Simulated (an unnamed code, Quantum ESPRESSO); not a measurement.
# Quantum ESPRESSO and the unnamed code on the carriers of Rb3TeBr (invented, antiperovskite type), part 4 of 5

How far can the band-edge numbers of Rb3TeBr (invented, antiperovskite type) be trusted? Compute them twice, with different programs.

Quantum ESPRESSO 7.5 and the unnamed code; DFT PBE, scalar-relativistic, plane waves, GBRV ultrasoft pseudopotentials (the session's first sound run).

So far. Step 4 (Effective masses, Quantum ESPRESSO): The refined gap is 1.574 eV, within a few meV of the value on the ground-state mesh. The valence top is threefold here, which spin–orbit coupling would split. Step 6 (Deformation potentials, Quantum ESPRESSO): One per cent more volume, by uniform scaling, moves the gap of 1.57 eV by +3 meV.

## 7. Zone-centre phonons and dielectric response, Quantum ESPRESSO

The response to fields and displacements at Γ gives ε∞, the Born charges and the optical modes.

This step: DFT PBE, scalar-relativistic, plane waves, GBRV ultrasoft pseudopotentials (Quantum ESPRESSO 7.5).

ph.in reads:

```
phonons
 &inputph
    prefix='x',
    outdir='./tmp',
    fildyn='g.dyn',
    tr2_ph=1.0d-16,
    epsil=.true.,
 /
0.000000000 0.000000000 0.000000000
```

scf.in reads:

```
 &control
    calculation='scf',
    prefix='x',
    outdir='./tmp',
    pseudo_dir='./pseudo',
    tprnfor=.true.,
    tstress=.true.,
 /
 &system
    ibrav=0,
    nat=5,
    ntyp=3,
    ecutwfc=40.0,
    ecutrho=240.0,
    occupations='fixed',
    nbnd=22,
 /
 &electrons
    conv_thr=1.0d-12,
    mixing_beta=0.7,
    electron_maxstep=100,
 /
ATOMIC_SPECIES
 Br     79.9040  Br.upf
 Te    127.6000  Te.upf
 Rb     85.4678  Rb.upf
CELL_PARAMETERS angstrom
     6.912070083    0.000000000    0.000000000
     0.000000000    6.912070083    0.000000000
     0.000000000    0.000000000    6.912070083
ATOMIC_POSITIONS crystal
 Br     0.000000000   0.000000000   0.000000000
 Te     0.500000000   0.500000000   0.500000000
 Rb     0.500000000   0.500000000   0.000000000
 Rb     0.500000000   0.000000000   0.500000000
 Rb     0.000000000   0.500000000   0.500000000
K_POINTS automatic
 4 4 4 0 0 0
```

Command:

```bash
OMP_NUM_THREADS=1 mpirun -n 4 ph.x -nk 4 -in ph.in > ph.out
```

What it wrote:

```text
[banner, memory and clock lines left out]
Program PHONON v.7.5

     ./tmp/x.save/

     IMPORTANT: XC functional enforced from input :
     Exchange-correlation= PBE
                           (   1   4   3   4   0   0   0)
     Any further DFT definition will be discarded
     Please, verify this is what you really want

     G-vector sticks info

     negative rho (up, down):  2.211E-01 0.000E+00
     Reading collected, re-writing distributed wavefunctions in ./tmp/

     Number and degeneracy of irreps per q-point
       N         xq(1)         xq(2)         xq(3)   N irreps
       1   0.000000000   0.000000000   0.000000000       5
        3   3   3   3   3

     Calculation of q =    0.0000000   0.0000000   0.0000000

     phonons

     bravais-lattice index     =            0
     lattice parameter (alat)  =      13.0619  a.u.
     unit-cell volume          =    2228.5429 (a.u.)^3
     number of atoms/cell      =            5
     number of atomic types    =            3
     kinetic-energy cut-off    =      40.0000  Ry
     charge density cut-off    =     240.0000  Ry
     convergence threshold     =      1.0E-16
     beta                      =       0.7000
     number of iterations used =            4
     Exchange-correlation= PBE
                           (   1   4   3   4   0   0   0)

     celldm(1)=   13.06192  celldm(2)=    0.00000  celldm(3)=    0.00000
     celldm(4)=    0.00000  celldm(5)=    0.00000  celldm(6)=    0.00000

     crystal axes: (cart. coord. in units of alat)
               a(1) = (  1.0000  0.0000  0.0000 )
               a(2) = (  0.0000  1.0000  0.0000 )
               a(3) = (  0.0000  0.0000  1.0000 )

     reciprocal axes: (cart. coord. in units 2 pi/alat)
               b(1) = (  1.0000  0.0000  0.0000 )
               b(2) = (  0.0000  1.0000  0.0000 )
               b(3) = (  0.0000  0.0000  1.0000 )

     Atoms inside the unit cell:

     Cartesian axes

     site n.  atom      mass           positions (alat units)
        1  Br     79.9040   tau(    1) = (    0.00000    0.00000    0.00000  )
        2  Te    127.6000   tau(    2) = (    0.50000    0.50000    0.50000  )
        3  Rb     85.4678   tau(    3) = (    0.50000    0.50000    0.00000  )
        4  Rb     85.4678   tau(    4) = (    0.50000    0.00000    0.50000  )
        5  Rb     85.4678   tau(    5) = (    0.00000    0.50000    0.50000  )

     Computing dynamical matrix for
                    q = (   0.0000000   0.0000000   0.0000000 )

     49 Sym.Ops. (with q -> -q+G )

     G cutoff = 1037.2072  ( 140089 G-vectors)     FFT grid: ( 72, 72, 72)
     G cutoff =  691.4714  (  76237 G-vectors)  smooth grid: ( 54, 54, 54)
     number of k points=    10
                       cart. coord. in units 2pi/alat
        k(    1) = (   0.0000000   0.0000000   0.0000000), wk =   0.0312500
        k(    2) = (   0.0000000   0.0000000   0.2500000), wk =   0.1875000
        k(    3) = (   0.0000000   0.0000000  -0.5000000), wk =   0.0937500
        k(    4) = (   0.0000000   0.2500000   0.2500000), wk =   0.3750000
        k(    5) = (   0.0000000   0.2500000  -0.5000000), wk =   0.3750000
        k(    6) = (   0.0000000  -0.5000000  -0.5000000), wk =   0.0937500
        k(    7) = (   0.2500000   0.2500000   0.2500000), wk =   0.2500000
        k(    8) = (   0.2500000   0.2500000  -0.5000000), wk =   0.3750000
        k(    9) = (   0.2500000  -0.5000000  -0.5000000), wk =   0.1875000
        k(   10) = (  -0.5000000  -0.5000000  -0.5000000), wk =   0.0312500

     PseudoPot. # 1 for Br read from file:
     ./pseudo/Br.upf
     Pseudo is Ultrasoft + core correction, Zval =  7.0
     Using radial grid of  879 points,  6 beta functions with:
                l(1) =   0
                l(2) =   0
                l(3) =   1
                l(4) =   1
                l(5) =   2
                l(6) =   2
     Q(r) pseudized with  8 coefficients,  rinner =    1.100   1.100   1.100
                                                       1.100   1.100

     PseudoPot. # 2 for Te read from file:
     ./pseudo/Te.upf
     Pseudo is Ultrasoft + core correction, Zval =  6.0
     Using radial grid of  891 points,  5 beta functions with:
                l(1) =   0
                l(2) =   0
                l(3) =   1
                l(4) =   1
                l(5) =   2
     Q(r) pseudized with  6 coefficients,  rinner =    1.800   1.800   1.800
                                                       1.800   1.800

     PseudoPot. # 3 for Rb read from file:
     ./pseudo/Rb.upf
     Pseudo is Ultrasoft + core correction, Zval =  9.0
     Using radial grid of  881 points,  6 beta functions with:
                l(1) =   0
                l(2) =   0
                l(3) =   1
                l(4) =   1
                l(5) =   2
                l(6) =   2
     Q(r) pseudized with  8 coefficients,  rinner =    1.900   1.900   1.900
                                                       1.900   1.900

     Mode symmetry, O_h (m-3m)  point group:

     Electric field:
     Dielectric constant
     Born effective charges as d Force / d E

     Atomic displacements:
     There are    5 irreducible representations

     Representation     1      3 modes -  To be done

     Representation     2      3 modes -  To be done

     Representation     3      3 modes -  To be done

     Representation     4      3 modes -  To be done

     Representation     5      3 modes -  To be done

     Alpha used in Ewald sum =   2.2000

     negative rho (up, down):  2.211E-01 0.000E+00

     Electric Fields Calculation

      thresh= 1.000E-02 alpha_mix =  0.700 |ddv_scf|^2 =  1.774E-07

      thresh= 4.212E-05 alpha_mix =  0.700 |ddv_scf|^2 =  6.266E-08

      thresh= 2.503E-05 alpha_mix =  0.700 |ddv_scf|^2 =  5.206E-09

      thresh= 7.215E-06 alpha_mix =  0.700 |ddv_scf|^2 =  3.107E-10

      thresh= 1.763E-06 alpha_mix =  0.700 |ddv_scf|^2 =  2.796E-12

      thresh= 1.672E-07 alpha_mix =  0.700 |ddv_scf|^2 =  2.051E-13

      thresh= 4.528E-08 alpha_mix =  0.700 |ddv_scf|^2 =  2.734E-14

      thresh= 1.654E-08 alpha_mix =  0.700 |ddv_scf|^2 =  9.297E-16

      thresh= 3.049E-09 alpha_mix =  0.700 |ddv_scf|^2 =  2.151E-16

      thresh= 1.467E-09 alpha_mix =  0.700 |ddv_scf|^2 =  3.702E-17

     End of electric fields calculation

          Dielectric constant in cartesian axis

          (       2.641352284       0.000000000       0.000000000 )
          (       0.000000000       2.641352284       0.000000000 )
          (       0.000000000       0.000000000       2.641352284 )

          Effective charges (d Force / dE) in cartesian axis without acoustic sum rule applied (asr)

           atom    1  Br    Mean Z*:       -1.35547
[...]
atom    5  Rb    Mean Z*:        1.08360
      Ex  (        1.46855        0.00000        0.00000 )
      Ey  (        0.00000        0.89112        0.00000 )
      Ez  (        0.00000        0.00000        0.89112 )

          Effective charges Sum: Mean:       -0.02168
             -0.02168        0.00000        0.00000
              0.00000       -0.02168        0.00000
              0.00000        0.00000       -0.02168

          Effective charges (d Force / dE) in cartesian axis with asr applied:
           atom    1  Br    Mean Z*:       -1.35113
      E*x (       -1.35113        0.00000        0.00000 )
      E*y (        0.00000       -1.35113        0.00000 )
      E*z (        0.00000        0.00000       -1.35113 )
           atom    2  Te    Mean Z*:       -1.91266
      E*x (       -1.91266        0.00000        0.00000 )
      E*y (        0.00000       -1.91266        0.00000 )
      E*z (        0.00000        0.00000       -1.91266 )
           atom    3  Rb    Mean Z*:        1.08793
      E*x (        0.89545        0.00000        0.00000 )
      E*y (        0.00000        0.89545        0.00000 )
      E*z (        0.00000        0.00000        1.47289 )
           atom    4  Rb    Mean Z*:        1.08793
      E*x (        0.89545        0.00000        0.00000 )
      E*y (        0.00000        1.47289        0.00000 )
      E*z (        0.00000        0.00000        0.89545 )
           atom    5  Rb    Mean Z*:        1.08793
      E*x (        1.47289        0.00000        0.00000 )
      E*y (        0.00000        0.89545        0.00000 )
      E*z (        0.00000        0.00000        0.89545 )

     Representation #   1 modes #   1   2   3

     Self-consistent Calculation

      thresh= 1.000E-02 alpha_mix =  0.700 |ddv_scf|^2 =  4.102E-08

      thresh= 2.025E-05 alpha_mix =  0.700 |ddv_scf|^2 =  2.543E-08

      thresh= 1.595E-05 alpha_mix =  0.700 |ddv_scf|^2 =  9.455E-11

      thresh= 9.724E-07 alpha_mix =  0.700 |ddv_scf|^2 =  4.705E-12

      thresh= 2.169E-07 alpha_mix =  0.700 |ddv_scf|^2 =  1.678E-13

      thresh= 4.096E-08 alpha_mix =  0.700 |ddv_scf|^2 =  9.340E-15

[...]
End of self-consistent calculation

     Convergence has been achieved

     Representation #   2 modes #   4   5   6

     Self-consistent Calculation

[...]
End of self-consistent calculation

     Convergence has been achieved

     Representation #   3 modes #   7   8   9

     Self-consistent Calculation

[...]
End of self-consistent calculation

     Convergence has been achieved

     Representation #   4 modes #  10  11  12

     Self-consistent Calculation

[...]
thresh= 1.770E-08 alpha_mix =  0.700 |ddv_scf|^2 =  1.354E-15

      thresh= 3.680E-09 alpha_mix =  0.700 |ddv_scf|^2 =  4.773E-17

     End of self-consistent calculation

     Convergence has been achieved

     Representation #   5 modes #  13  14  15

     Self-consistent Calculation

      thresh= 1.000E-02 alpha_mix =  0.700 |ddv_scf|^2 =  1.970E-08

      thresh= 1.404E-05 alpha_mix =  0.700 |ddv_scf|^2 =  1.615E-09

      thresh= 4.018E-06 alpha_mix =  0.700 |ddv_scf|^2 =  1.583E-11

      thresh= 3.979E-07 alpha_mix =  0.700 |ddv_scf|^2 =  4.217E-13

      thresh= 6.494E-08 alpha_mix =  0.700 |ddv_scf|^2 =  6.793E-16

      thresh= 2.606E-09 alpha_mix =  0.700 |ddv_scf|^2 =  2.301E-17

     End of self-consistent calculation

     Convergence has been achieved

     Number of q in the star =    1
     List of q in the star:
          1   0.000000000   0.000000000   0.000000000

          Dielectric constant in cartesian axis

          (       2.641352284       0.000000000       0.000000000 )
          (       0.000000000       2.641352284       0.000000000 )
          (       0.000000000       0.000000000       2.641352284 )

          Effective charges (d Force / dE) in cartesian axis without acoustic sum rule applied (asr)

           atom    1  Br    Mean Z*:       -1.35547
      Ex  (       -1.35547        0.00000        0.00000 )
      Ey  (        0.00000       -1.35547        0.00000 )
      Ez  (        0.00000        0.00000       -1.35547 )
           atom    2  Te    Mean Z*:       -1.91700
      Ex  (       -1.91700        0.00000        0.00000 )
      Ey  (        0.00000       -1.91700        0.00000 )
      Ez  (        0.00000        0.00000       -1.91700 )
           atom    3  Rb    Mean Z*:        1.08360
      Ex  (        0.89112        0.00000        0.00000 )
      Ey  (        0.00000        0.89112        0.00000 )
      Ez  (        0.00000        0.00000        1.46855 )
           atom    4  Rb    Mean Z*:        1.08360
      Ex  (        0.89112        0.00000        0.00000 )
      Ey  (        0.00000        1.46855        0.00000 )
      Ez  (        0.00000        0.00000        0.89112 )
           atom    5  Rb    Mean Z*:        1.08360
      Ex  (        1.46855        0.00000        0.00000 )
      Ey  (        0.00000        0.89112        0.00000 )
      Ez  (        0.00000        0.00000        0.89112 )

          Effective charges Sum: Mean:       -0.02168
             -0.02168        0.00000        0.00000
              0.00000       -0.02168        0.00000
              0.00000        0.00000       -0.02168

          Effective charges (d Force / dE) in cartesian axis with asr applied:
           atom    1  Br    Mean Z*:       -1.35113
      E*x (       -1.35113        0.00000        0.00000 )
      E*y (        0.00000       -1.35113        0.00000 )
      E*z (        0.00000        0.00000       -1.35113 )
           atom    2  Te    Mean Z*:       -1.91266
      E*x (       -1.91266        0.00000        0.00000 )
      E*y (        0.00000       -1.91266        0.00000 )
      E*z (        0.00000        0.00000       -1.91266 )
           atom    3  Rb    Mean Z*:        1.08793
      E*x (        0.89545        0.00000        0.00000 )
      E*y (        0.00000        0.89545        0.00000 )
      E*z (        0.00000        0.00000        1.47289 )
           atom    4  Rb    Mean Z*:        1.08793
      E*x (        0.89545        0.00000        0.00000 )
      E*y (        0.00000        1.47289        0.00000 )
      E*z (        0.00000        0.00000        0.89545 )
           atom    5  Rb    Mean Z*:        1.08793
      E*x (        1.47289        0.00000        0.00000 )
      E*y (        0.00000        0.89545        0.00000 )
      E*z (        0.00000        0.00000        0.89545 )

     Diagonalizing the dynamical matrix

     q = (    0.000000000   0.000000000   0.000000000 )

 **************************************************************************
     freq (    1) =      -1.279566 [THz] =     -42.681731 [cm-1]
     freq (    2) =      -1.279566 [THz] =     -42.681731 [cm-1]
     freq (    3) =      -1.279566 [THz] =     -42.681731 [cm-1]
     freq (    4) =      -0.733441 [THz] =     -24.464961 [cm-1]
     freq (    5) =      -0.733441 [THz] =     -24.464961 [cm-1]
     freq (    6) =      -0.733441 [THz] =     -24.464961 [cm-1]
     freq (    7) =       0.206649 [THz] =       6.893070 [cm-1]
     freq (    8) =       0.206649 [THz] =       6.893070 [cm-1]
     freq (    9) =       0.206649 [THz] =       6.893070 [cm-1]
     freq (   10) =       1.290186 [THz] =      43.035976 [cm-1]
     freq (   11) =       1.290186 [THz] =      43.035976 [cm-1]
     freq (   12) =       1.290186 [THz] =      43.035976 [cm-1]
     freq (   13) =       3.665003 [THz] =     122.251355 [cm-1]
     freq (   14) =       3.665003 [THz] =     122.251355 [cm-1]
     freq (   15) =       3.665003 [THz] =     122.251355 [cm-1]
 **************************************************************************

     Mode symmetry, O_h (m-3m)  point group:

     freq (   1-   3) =        -42.7  [cm-1]   --> T_1u G_15  G_4- I
     freq (   4-   6) =        -24.5  [cm-1]   --> T_2u G_25  G_5-
     freq (   7-   9) =          6.9  [cm-1]   --> T_1u G_15  G_4- I
     freq (  10-  12) =         43.0  [cm-1]   --> T_1u G_15  G_4- I
     freq (  13-  15) =        122.3  [cm-1]   --> T_1u G_15  G_4- I
```

ε∞:

```
2.64 0.00 0.00
0.00 2.64 0.00
0.00 0.00 2.64
```

Born charge (rows field, columns displacement), before the sum rule (e), principal values of the symmetric part by kind of site:

| atom | atoms with these values | low | middle | high | mean |
| --- | --- | --- | --- | --- | --- |
| Br1 | 1 | -1.36 | -1.36 | -1.36 | -1.36 |
| Te2 | 1 | -1.92 | -1.92 | -1.92 | -1.92 |
| Rb3 | 3 | 0.89 | 0.89 | 1.47 | 1.08 |

In full for Br1:

```
-1.36  0.00  0.00
 0.00 -1.36  0.00
 0.00  0.00 -1.36
```

Normalised displacements of the dynamical-matrix file; no sum rule. Modes at Γ, with each element's share of the kinetic energy (negative means imaginary):

| mode | frequency (cm⁻¹) | symmetry | Br % | Te % | Rb % |
| --- | --- | --- | --- | --- | --- |
| 1 | -42.7 | T_1u G_15 G_4- I | 63 | 1 | 37 |
| 2 | -42.7 | T_1u G_15 G_4- I | 63 | 1 | 37 |
| 3 | -42.7 | T_1u G_15 G_4- I | 63 | 1 | 37 |
| 4 | -24.5 | T_2u G_25 G_5- | 0 | 0 | 100 |
| 5 | -24.5 | T_2u G_25 G_5- | 0 | 0 | 100 |
| 6 | -24.5 | T_2u G_25 G_5- | 0 | 0 | 100 |
| 7 | 6.9 | T_1u G_15 G_4- I | 16 | 28 | 56 |
| 8 | 6.9 | T_1u G_15 G_4- I | 16 | 28 | 56 |
| 9 | 6.9 | T_1u G_15 G_4- I | 16 | 28 | 56 |
| 10 | 43.0 | T_1u G_15 G_4- I | 22 | 37 | 42 |
| 11 | 43.0 | T_1u G_15 G_4- I | 22 | 37 | 42 |
| 12 | 43.0 | T_1u G_15 G_4- I | 22 | 37 | 42 |
| 13 | 122.3 | T_1u G_15 G_4- I | 0 | 34 | 66 |
| 14 | 122.3 | T_1u G_15 G_4- I | 0 | 34 | 66 |
| 15 | 122.3 | T_1u G_15 G_4- I | 0 | 34 | 66 |

Displacements in mode 3 (-42.7 cm⁻¹), the largest set to 1:
```
Br1  0.01 -0.10 -1.00
Te2  0.00 -0.01 -0.08
Rb3  0.00  0.05 -0.03
Rb4  0.00  0.00  0.52
Rb5  0.00  0.05  0.52
```

Displacements in mode 4 (-24.5 cm⁻¹), the largest set to 1:
```
Br1  0.00  0.00  0.00
Te2  0.00  0.00  0.00
Rb3  1.00  0.12  0.00
Rb4 -1.00  0.00  0.14
Rb5  0.00 -0.12 -0.14
```

The ε∞ is isotropic, 2.64. Mean Born charge (rows field, columns displacement), before the sum rule: Br1 -1.36, Te2 -1.92, Rb3 1.08 e.

(Part 4 of 5 ends here.)

[Launcher and loader lines and one remark on files are left out of these logs.]

[Logs are printed without paths, hosts, clocks, repeated set-up lines and the standing remarks that a program may print on its own settings, such as how far it seeks lower states.]

[Hosts, paths, dates, database ids (printed as entryN), source tags and the programs' standing remarks are cut or masked in the printed files.]
